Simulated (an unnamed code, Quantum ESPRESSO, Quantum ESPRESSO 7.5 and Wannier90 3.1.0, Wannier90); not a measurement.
**Ballistic channels from Wannier functions: zigzag W chain, bond 2.25 Å, width 1.6 Å**

Wanted: localised orbitals and the quantum conductance of this wire: zigzag W chain, bond 2.25 Å, width 1.6 Å.

Method: plane-wave DFT, PBE, GBRV ultrasoft pseudopotentials (cross-check by the unnamed code with PAW datasets), in Quantum ESPRESSO 7.5 and Wannier90 3.1.0.

### 1. Set-up

The cell holds 2 atoms: 2 W. Its edges and angles: a = 9.000 Å, b = 8.000 Å, c = 3.164 Å, α = 90.0°, β = 90.0°, γ = 90.0°. Vacuum lies along a and b. The structure's axis is c.

### 2. Ground state

The input, scf.in:

```
&control
  prefix = 'scf'
  outdir = './out'
  pseudo_dir = './pseudo'
  calculation = 'scf'
  tprnfor = .true.
/
&system
  ibrav = 0
  nat = 2
  ntyp = 1
  ecutwfc = 34
  ecutrho = 170
  occupations = 'smearing'
  smearing = 'mv'
  degauss = 0.005
/
&electrons
  conv_thr = 1e-07
  mixing_beta = 0.4
  electron_maxstep = 120
  mixing_mode = 'local-TF'
/
ATOMIC_SPECIES
  W   183.8400  w_pbe_v1.2.uspp.F.UPF
CELL_PARAMETERS angstrom
  9.00000000000000 0.00000000000000 0.00000000000000
  0.00000000000000 8.00000000000000 0.00000000000000
  0.00000000000000 0.00000000000000 3.16385840391127
ATOMIC_POSITIONS crystal
  W   -0.088888888900 0.000000000000 0.000000000000
  W   0.088888888900 0.000000000000 0.500000000000
K_POINTS automatic
  1 1 24 0 0 0
```

On the command line:

```console
OMP_NUM_THREADS=1 mpirun -n 2 pw.x -nk 2 -in scf.in > scf.out
```

Log:

```text
Program PWSCF v.7.5 starts
[citation notice left out]

     Parallel version (MPI & OpenMP), running on       2 processor cores
     Number of MPI processes:                 2
     Threads/MPI process:                     1

     MPI processes distributed on     1 nodes
[...]
Current dimensions of program PWSCF are:
     Max number of different atomic species (ntypx) = 10
     Max number of k-points (npk) =  40000
     Max angular momentum in pseudopotentials (lmaxx) =  4
     Message from routine setup:
     using ibrav=0 with symmetry is DISCOURAGED, use correct ibrav instead

     K-points division:     npool     =       2
     Subspace diagonalization in iterative solution of the eigenvalue problem:
     a serial algorithm will be used

     G-vector sticks info
     --------------------
     sticks:   dense  smooth     PW     G-vecs:    dense   smooth      PW
     Sum        3489    2787    829                57537    41157    6637

     Using Slab Decomposition

     bravais-lattice index     =            0
     lattice parameter (alat)  =      17.0075  a.u.
     unit-cell volume          =    1537.2558 (a.u.)^3
     number of atoms/cell      =            2
     number of atomic types    =            1
     number of electrons       =        28.00
     number of Kohn-Sham states=           18
     kinetic-energy cutoff     =      34.0000  Ry
     charge density cutoff     =     170.0000  Ry
     scf convergence threshold =      1.0E-07
     mixing beta               =       0.4000
     number of iterations used =            8  local-TF  mixing
     Exchange-correlation= SLA  PW   PBE  PBE
                           (   1   4   3   4   0   0   0)

     celldm(1)=  17.007535  celldm(2)=   0.000000  celldm(3)=   0.000000
     celldm(4)=   0.000000  celldm(5)=   0.000000  celldm(6)=   0.000000

     crystal axes: (cart. coord. in units of alat)
               a(1) = (   1.000000   0.000000   0.000000 )
               a(2) = (   0.000000   0.888889   0.000000 )
               a(3) = (   0.000000   0.000000   0.351540 )

     reciprocal axes: (cart. coord. in units 2 pi/alat)
               b(1) = (  1.000000  0.000000  0.000000 )
               b(2) = (  0.000000  1.125000  0.000000 )
               b(3) = (  0.000000  0.000000  2.844628 )

     PseudoPot. # 1 for W  read from file:
     ./pseudo/w_pbe_v1.2.uspp.F.UPF
     Pseudo is Ultrasoft + core correction, Zval = 14.0
     Generated by new atomic code, or converted to UPF format
     Using radial grid of  923 points,  8 beta functions with:
                l(1) =   0
                l(2) =   0
                l(3) =   0
                l(4) =   1
                l(5) =   1
                l(6) =   2
                l(7) =   2
                l(8) =   3
     Q(r) pseudized with  6 coefficients,  rinner =    1.350   1.350   1.350
                                                       1.350   1.350   1.350
                                                       1.350

     atomic species   valence    mass     pseudopotential
     W                14.00   183.84000     W ( 1.00)

      8 Sym. Ops., with inversion, found ( 4 have fractional translation)

   Cartesian axes

     site n.     atom                  positions (alat units)
         1        W      tau(   1) = (  -0.0888889   0.0000000   0.0000000  )
         2        W      tau(   2) = (   0.0888889   0.0000000   0.1757699  )

     number of k points=    13  Marzari-Vanderbilt smearing, width (Ry)=  0.0050
                       cart. coord. in units 2pi/alat
        k(    1) = (   0.0000000   0.0000000   0.0000000), wk =   0.0833333
        k(    2) = (   0.0000000   0.0000000   0.1185262), wk =   0.1666667
        k(    3) = (   0.0000000   0.0000000   0.2370523), wk =   0.1666667
        k(    4) = (   0.0000000   0.0000000   0.3555785), wk =   0.1666667
        k(    5) = (   0.0000000   0.0000000   0.4741047), wk =   0.1666667
        k(    6) = (   0.0000000   0.0000000   0.5926308), wk =   0.1666667
        k(    7) = (   0.0000000   0.0000000   0.7111570), wk =   0.1666667
        k(    8) = (   0.0000000   0.0000000   0.8296831), wk =   0.1666667
        k(    9) = (   0.0000000   0.0000000   0.9482093), wk =   0.1666667
        k(   10) = (   0.0000000   0.0000000   1.0667355), wk =   0.1666667
[...]
k(   13) = (   0.0000000   0.0000000  -1.4223140), wk =   0.0833333

     Dense  grid:    57537 G-vectors     FFT dimensions: (  72,  64,  30)

     Smooth grid:    41157 G-vectors     FFT dimensions: (  64,  60,  24)

     Estimated max dynamical RAM per process >     219.34 MB

     Estimated total dynamical RAM >     424.63 MB

     Check: negative core charge=   -0.000004

     Initial potential from superposition of free atoms

     starting charge      27.7993, renormalised to      28.0000

     negative rho (up, down):  1.297E-01 0.000E+00
     Starting wfcs are   26 randomized atomic wfcs

     total cpu time spent up to now is        2.1 secs

     per-process dynamical memory:    50.5 Mb

     Self-consistent Calculation

     iteration #  1     ecut=    34.00 Ry     beta= 0.40
     Davidson diagonalization with overlap
     ethr =  1.00E-02,  avg # of iterations =  2.0

     negative rho (up, down):  1.294E-01 0.000E+00

     total cpu time spent up to now is        3.4 secs

     total energy              =    -317.79222480 Ry
     estimated scf accuracy    <       0.67458999 Ry

     iteration #  2     ecut=    34.00 Ry     beta= 0.40
[...]
negative rho (up, down):  1.281E-01 0.000E+00

[...]
total energy              =    -317.56266044 Ry
     estimated scf accuracy    <       0.42950912 Ry

     iteration #  3     ecut=    34.00 Ry     beta= 0.40
[...]
negative rho (up, down):  1.280E-01 0.000E+00

[...]
total energy              =    -317.65130989 Ry
     estimated scf accuracy    <       0.11854597 Ry

     iteration #  4     ecut=    34.00 Ry     beta= 0.40
[...]
negative rho (up, down):  1.273E-01 0.000E+00

[...]
total energy              =    -317.68882402 Ry
     estimated scf accuracy    <       0.03953797 Ry

     iteration #  5     ecut=    34.00 Ry     beta= 0.40
[...]
negative rho (up, down):  1.264E-01 0.000E+00

[...]
total energy              =    -317.67424607 Ry
     estimated scf accuracy    <       0.04492833 Ry

     iteration #  6     ecut=    34.00 Ry     beta= 0.40
[...]
negative rho (up, down):  1.267E-01 0.000E+00

[...]
total energy              =    -317.67669000 Ry
     estimated scf accuracy    <       0.00408728 Ry

     iteration #  7     ecut=    34.00 Ry     beta= 0.40
[...]
negative rho (up, down):  1.264E-01 0.000E+00

[...]
total energy              =    -317.67747279 Ry
     estimated scf accuracy    <       0.00021327 Ry

     iteration #  8     ecut=    34.00 Ry     beta= 0.40
[...]
negative rho (up, down):  1.260E-01 0.000E+00

[...]
total energy              =    -317.67686290 Ry
     estimated scf accuracy    <       0.00232279 Ry

     iteration #  9     ecut=    34.00 Ry     beta= 0.40
[...]
negative rho (up, down):  1.262E-01 0.000E+00

[...]
total energy              =    -317.67756011 Ry
     estimated scf accuracy    <       0.00159874 Ry

     iteration # 10     ecut=    34.00 Ry     beta= 0.40
[...]
negative rho (up, down):  1.264E-01 0.000E+00

[...]
total energy              =    -317.67746965 Ry
     estimated scf accuracy    <       0.00057150 Ry

     iteration # 11     ecut=    34.00 Ry     beta= 0.40
[...]
negative rho (up, down):  1.264E-01 0.000E+00

[...]
total energy              =    -317.67752407 Ry
     estimated scf accuracy    <       0.00000485 Ry

     iteration # 12     ecut=    34.00 Ry     beta= 0.40
[...]
negative rho (up, down):  1.264E-01 0.000E+00

[...]
total energy              =    -317.67752621 Ry
     estimated scf accuracy    <       0.00000307 Ry

     iteration # 13     ecut=    34.00 Ry     beta= 0.40
[...]
negative rho (up, down):  1.264E-01 0.000E+00

[...]
total energy              =    -317.67752570 Ry
     estimated scf accuracy    <       0.00000099 Ry

     iteration # 14     ecut=    34.00 Ry     beta= 0.40
[...]
negative rho (up, down):  1.264E-01 0.000E+00

[...]
total energy              =    -317.67752567 Ry
     estimated scf accuracy    <       0.00000494 Ry

     iteration # 15     ecut=    34.00 Ry     beta= 0.40
[...]
negative rho (up, down):  1.264E-01 0.000E+00

[...]
End of self-consistent calculation

          k = 0.0000 0.0000 0.0000 (  5145 PWs)   bands (ev):

   -73.6004 -73.0644 -38.6494 -38.4303 -37.9446 -37.3755 -36.8038 -36.5921
    -4.5121  -4.3430  -1.9431  -1.4719  -1.4124  -0.1930  -0.0357   0.7862
     1.4364   1.5112

          k = 0.0000 0.0000 0.1185 (  5155 PWs)   bands (ev):

   -73.5980 -73.0666 -38.6530 -38.4414 -37.9419 -37.3778 -36.7953 -36.5919
    -4.4656  -4.3017  -1.9738  -1.4534  -1.4239  -0.1880  -0.1297   0.9419
     1.4301   1.5339

          k = 0.0000 0.0000 0.2371 (  5139 PWs)   bands (ev):

   -73.5908 -73.0730 -38.6637 -38.4733 -37.9337 -37.3840 -36.7706 -36.5903
    -4.3275  -4.1787  -2.0486  -1.4590  -1.3981  -0.4891   0.0420   1.2527
     1.4162   1.6012

          k = 0.0000 0.0000 0.3556 (  5163 PWs)   bands (ev):

   -73.5791 -73.0838 -38.6815 -38.5219 -37.9205 -37.3944 -36.7341 -36.5880
    -4.1016  -3.9771  -2.1345  -1.5194  -1.3077  -0.8159   0.2825   1.4075
     1.5948   1.7086

          k = 0.0000 0.0000 0.4741 (  5149 PWs)   bands (ev):

   -73.5629 -73.0985 -38.7050 -38.5806 -37.9023 -37.4090 -36.6906 -36.5832
    -3.7947  -3.7027  -2.2012  -1.6054  -1.1851  -1.1331   0.5514   1.4193
     1.8442   1.9306

          k = 0.0000 0.0000 0.5926 (  5153 PWs)   bands (ev):

   -73.5427 -73.1172 -38.7335 -38.6444 -37.8795 -37.4276 -36.6454 -36.5765
    -3.4171  -3.3671  -2.2251  -1.7145  -1.4269  -1.0356   0.8082   1.4638
     1.9692   2.2418

[...]
the Fermi energy is    -0.1520 ev

!    total energy              =    -317.67752620 Ry
     estimated scf accuracy    <          8.5E-09 Ry
     smearing contrib. (-TS)   =      -0.00004529 Ry
     internal energy E=F+TS    =    -317.67748091 Ry

     The total energy is F=E-TS. E is the sum of the following terms:
     one-electron contribution =    -438.99420392 Ry
     hartree contribution      =     214.02043637 Ry
     xc contribution           =     -82.23954640 Ry
     ewald contribution        =     -10.46416696 Ry

     convergence has been achieved in  15 iterations

     negative rho (up, down):  1.264E-01 0.000E+00

     Forces acting on atoms (cartesian axes, Ry/au):

     atom    1 type  1   force =    -0.11055634    0.00000000    0.00000000
     atom    2 type  1   force =     0.11055634    0.00000000    0.00000000

     Total force =     0.156350     Total SCF correction =     0.000248

[...]
=------------------------------------------------------------------------------=
   JOB DONE.
=------------------------------------------------------------------------------=
```

Run time: 22 s. Hardware: 2 MPI ranks of Intel Xeon Platinum 8488C (Sapphire Rapids), shared host; peak memory 0.53 GiB.

Read from the output:

| Item | Value |
| --- | --- |
| free energy | -4322.2229 eV |
| Fermi energy | -0.152 eV |

The program's own clock; routines nest. Time by routine:

```tsv
routine	wall time (s)	calls
PWSCF	21.13	1
electrons	18.65	1
c_bands	8.77	15
cegterg	7.56	105
h_psi	6.39	450
fftw	5.63	11414
vloc_psi	5.51	450
sum_band	4.37	15
newd	2.91	16
mix_rho	2.21	15
init_run	2.01	1
ffts	1.29	1419
fft	0.7	217
calbec	0.66	583
```

The run needed 15 iterations to bring the estimated error under 1e-07 Ry; the largest force on any atom, held or free, is 2.84 eV/Å.

### 3. Full uniform mesh without symmetry

Wannier90 needs the states on a whole uniform mesh, listed point by point, without symmetry.

The input, nscf.in:

```
&control
  prefix = 'nscf'
  outdir = './out'
  pseudo_dir = './pseudo'
  calculation = 'nscf'
/
&system
  ibrav = 0
  nat = 2
  ntyp = 1
  ecutwfc = 34
  ecutrho = 170
  occupations = 'smearing'
  smearing = 'mv'
  degauss = 0.005
  nosym = .true.
  noinv = .true.
  nbnd = 38
/
&electrons
  conv_thr = 1e-09
  mixing_beta = 0.4
  electron_maxstep = 120
  mixing_mode = 'local-TF'
  diago_full_acc = .true.
/
ATOMIC_SPECIES
  W   183.8400  w_pbe_v1.2.uspp.F.UPF
CELL_PARAMETERS angstrom
  9.00000000000000 0.00000000000000 0.00000000000000
  0.00000000000000 8.00000000000000 0.00000000000000
  0.00000000000000 0.00000000000000 3.16385840391127
ATOMIC_POSITIONS crystal
  W   -0.088888888900 0.000000000000 0.000000000000
  W   0.088888888900 0.000000000000 0.500000000000
K_POINTS crystal
12
  0.0000000000 0.0000000000 0.0000000000 0.0833333333
  0.0000000000 0.0000000000 0.0833333333 0.0833333333
  0.0000000000 0.0000000000 0.1666666667 0.0833333333
  0.0000000000 0.0000000000 0.2500000000 0.0833333333
  0.0000000000 0.0000000000 0.3333333333 0.0833333333
  0.0000000000 0.0000000000 0.4166666667 0.0833333333
  0.0000000000 0.0000000000 0.5000000000 0.0833333333
  0.0000000000 0.0000000000 0.5833333333 0.0833333333
  0.0000000000 0.0000000000 0.6666666667 0.0833333333
  0.0000000000 0.0000000000 0.7500000000 0.0833333333
  0.0000000000 0.0000000000 0.8333333333 0.0833333333
  0.0000000000 0.0000000000 0.9166666667 0.0833333333
```

On the command line:

```console
cp -r out/scf.save out/nscf.save
cp out/scf.xml out/nscf.xml
OMP_NUM_THREADS=1 mpirun -n 2 pw.x -nk 1 -in nscf.in > nscf.out
```

Log:

```text
[banner, memory and clock lines left out]
Program PWSCF v.7.5 starts
[citation notice left out]

[...]
bravais-lattice index     =            0
     lattice parameter (alat)  =      17.0075  a.u.
     unit-cell volume          =    1537.2558 (a.u.)^3
     number of atoms/cell      =            2
     number of atomic types    =            1
     number of electrons       =        28.00
     number of Kohn-Sham states=           38
     kinetic-energy cutoff     =      34.0000  Ry
     charge density cutoff     =     170.0000  Ry
     Exchange-correlation= SLA  PW   PBE  PBE
                           (   1   4   3   4   0   0   0)

[...]
PseudoPot. # 1 for W  read from file:
     ./pseudo/w_pbe_v1.2.uspp.F.UPF
     Pseudo is Ultrasoft + core correction, Zval = 14.0
     Generated by new atomic code, or converted to UPF format
     Using radial grid of  923 points,  8 beta functions with:
                l(1) =   0
                l(2) =   0
                l(3) =   0
                l(4) =   1
                l(5) =   1
                l(6) =   2
                l(7) =   2
                l(8) =   3
     Q(r) pseudized with  6 coefficients,  rinner =    1.350   1.350   1.350
                                                       1.350   1.350   1.350
                                                       1.350

     atomic species   valence    mass     pseudopotential
     W                14.00   183.84000     W ( 1.00)

     No symmetry found

[...]
number of k points=    12  Marzari-Vanderbilt smearing, width (Ry)=  0.0050
[...]
Dense  grid:    57537 G-vectors     FFT dimensions: (  72,  64,  25)

     Smooth grid:    41157 G-vectors     FFT dimensions: (  64,  60,  24)

     Check: negative core charge=   -0.000004

     The potential is recalculated from file :
     ./out/nscf.save/charge-density

     negative rho (up, down):  1.239E-01 0.000E+00
     Starting wfcs are   26 randomized atomic wfcs +   12 random wfcs

     Band Structure Calculation
     Davidson diagonalization with overlap

     ethr =  3.57E-12,  avg # of iterations = 47.1

     End of band structure calculation

          k = 0.0000 0.0000 0.0000 (  5145 PWs)   bands (ev):

   -73.5995 -73.0635 -38.6487 -38.4294 -37.9439 -37.3748 -36.8030 -36.5912
    -4.5117  -4.3424  -1.9424  -1.4714  -1.4119  -0.1929  -0.0351   0.7865
     1.4366   1.5112   1.9982   3.6270   3.7086   4.6381   5.3596   5.4950
     6.0822   6.0862   6.0975   7.3604   8.4733   9.2118   9.9994  10.7599
    11.2046  11.3114  11.3610  12.1133  12.4537  12.6299

          k = 0.0000 0.0000 0.2371 (  5139 PWs)   bands (ev):

   -73.5899 -73.0722 -38.6629 -38.4724 -37.9330 -37.3833 -36.7698 -36.5895
    -4.3271  -4.1781  -2.0480  -1.4585  -1.3976  -0.4886   0.0421   1.2531
     1.4164   1.6013   2.0451   3.7292   3.7864   4.5444   5.3591   5.4545
     5.5989   6.1369   6.2974   7.8917   8.5740   9.4115  10.0955  10.9149
    11.2943  11.3568  11.4714  11.8439  12.4272  12.4798

[...]
the Fermi energy is    -0.1523 ev
     (compare with:    -0.1520 eV, computed in scf)

[...]
```

It took 13 s on 2 MPI ranks; peak memory 0.22 GiB.

Numbers from this step:

| Quantity | Value |
| --- | --- |
| Fermi energy | -0.1523 eV |

The program's own clock; routines nest. Time by routine:

```tsv
routine	wall time (s)	calls
PWSCF	12.82	1
electrons	11.5	1
c_bands	11.5	1
cegterg	11.08	34
h_psi	6.93	611
vloc_psi	6.03	611
fftw	5.29	21832
init_run	1.09	1
cdiaghg	0.83	577
hinit0	0.48	1
h_psi:calbec	0.47	611
calbec	0.47	611
potinit	0.4	1
fft	0.39	13
```

(Continued in part 2 of 5.)

[Logs are printed without paths, hosts, clocks, repeated set-up lines and the standing remarks that a program may print on its own settings, such as how far it seeks lower states.]

[Hosts, paths, dates, database ids (printed as entryN), source tags and the programs' standing remarks are cut or masked in the printed files.]

[Maps of the electrostatic potential energy from the unnamed code leave out the sawtooth potential of an applied field or a dipole correction, so their vacuum need not be flat; planar profiles and work functions include it.]
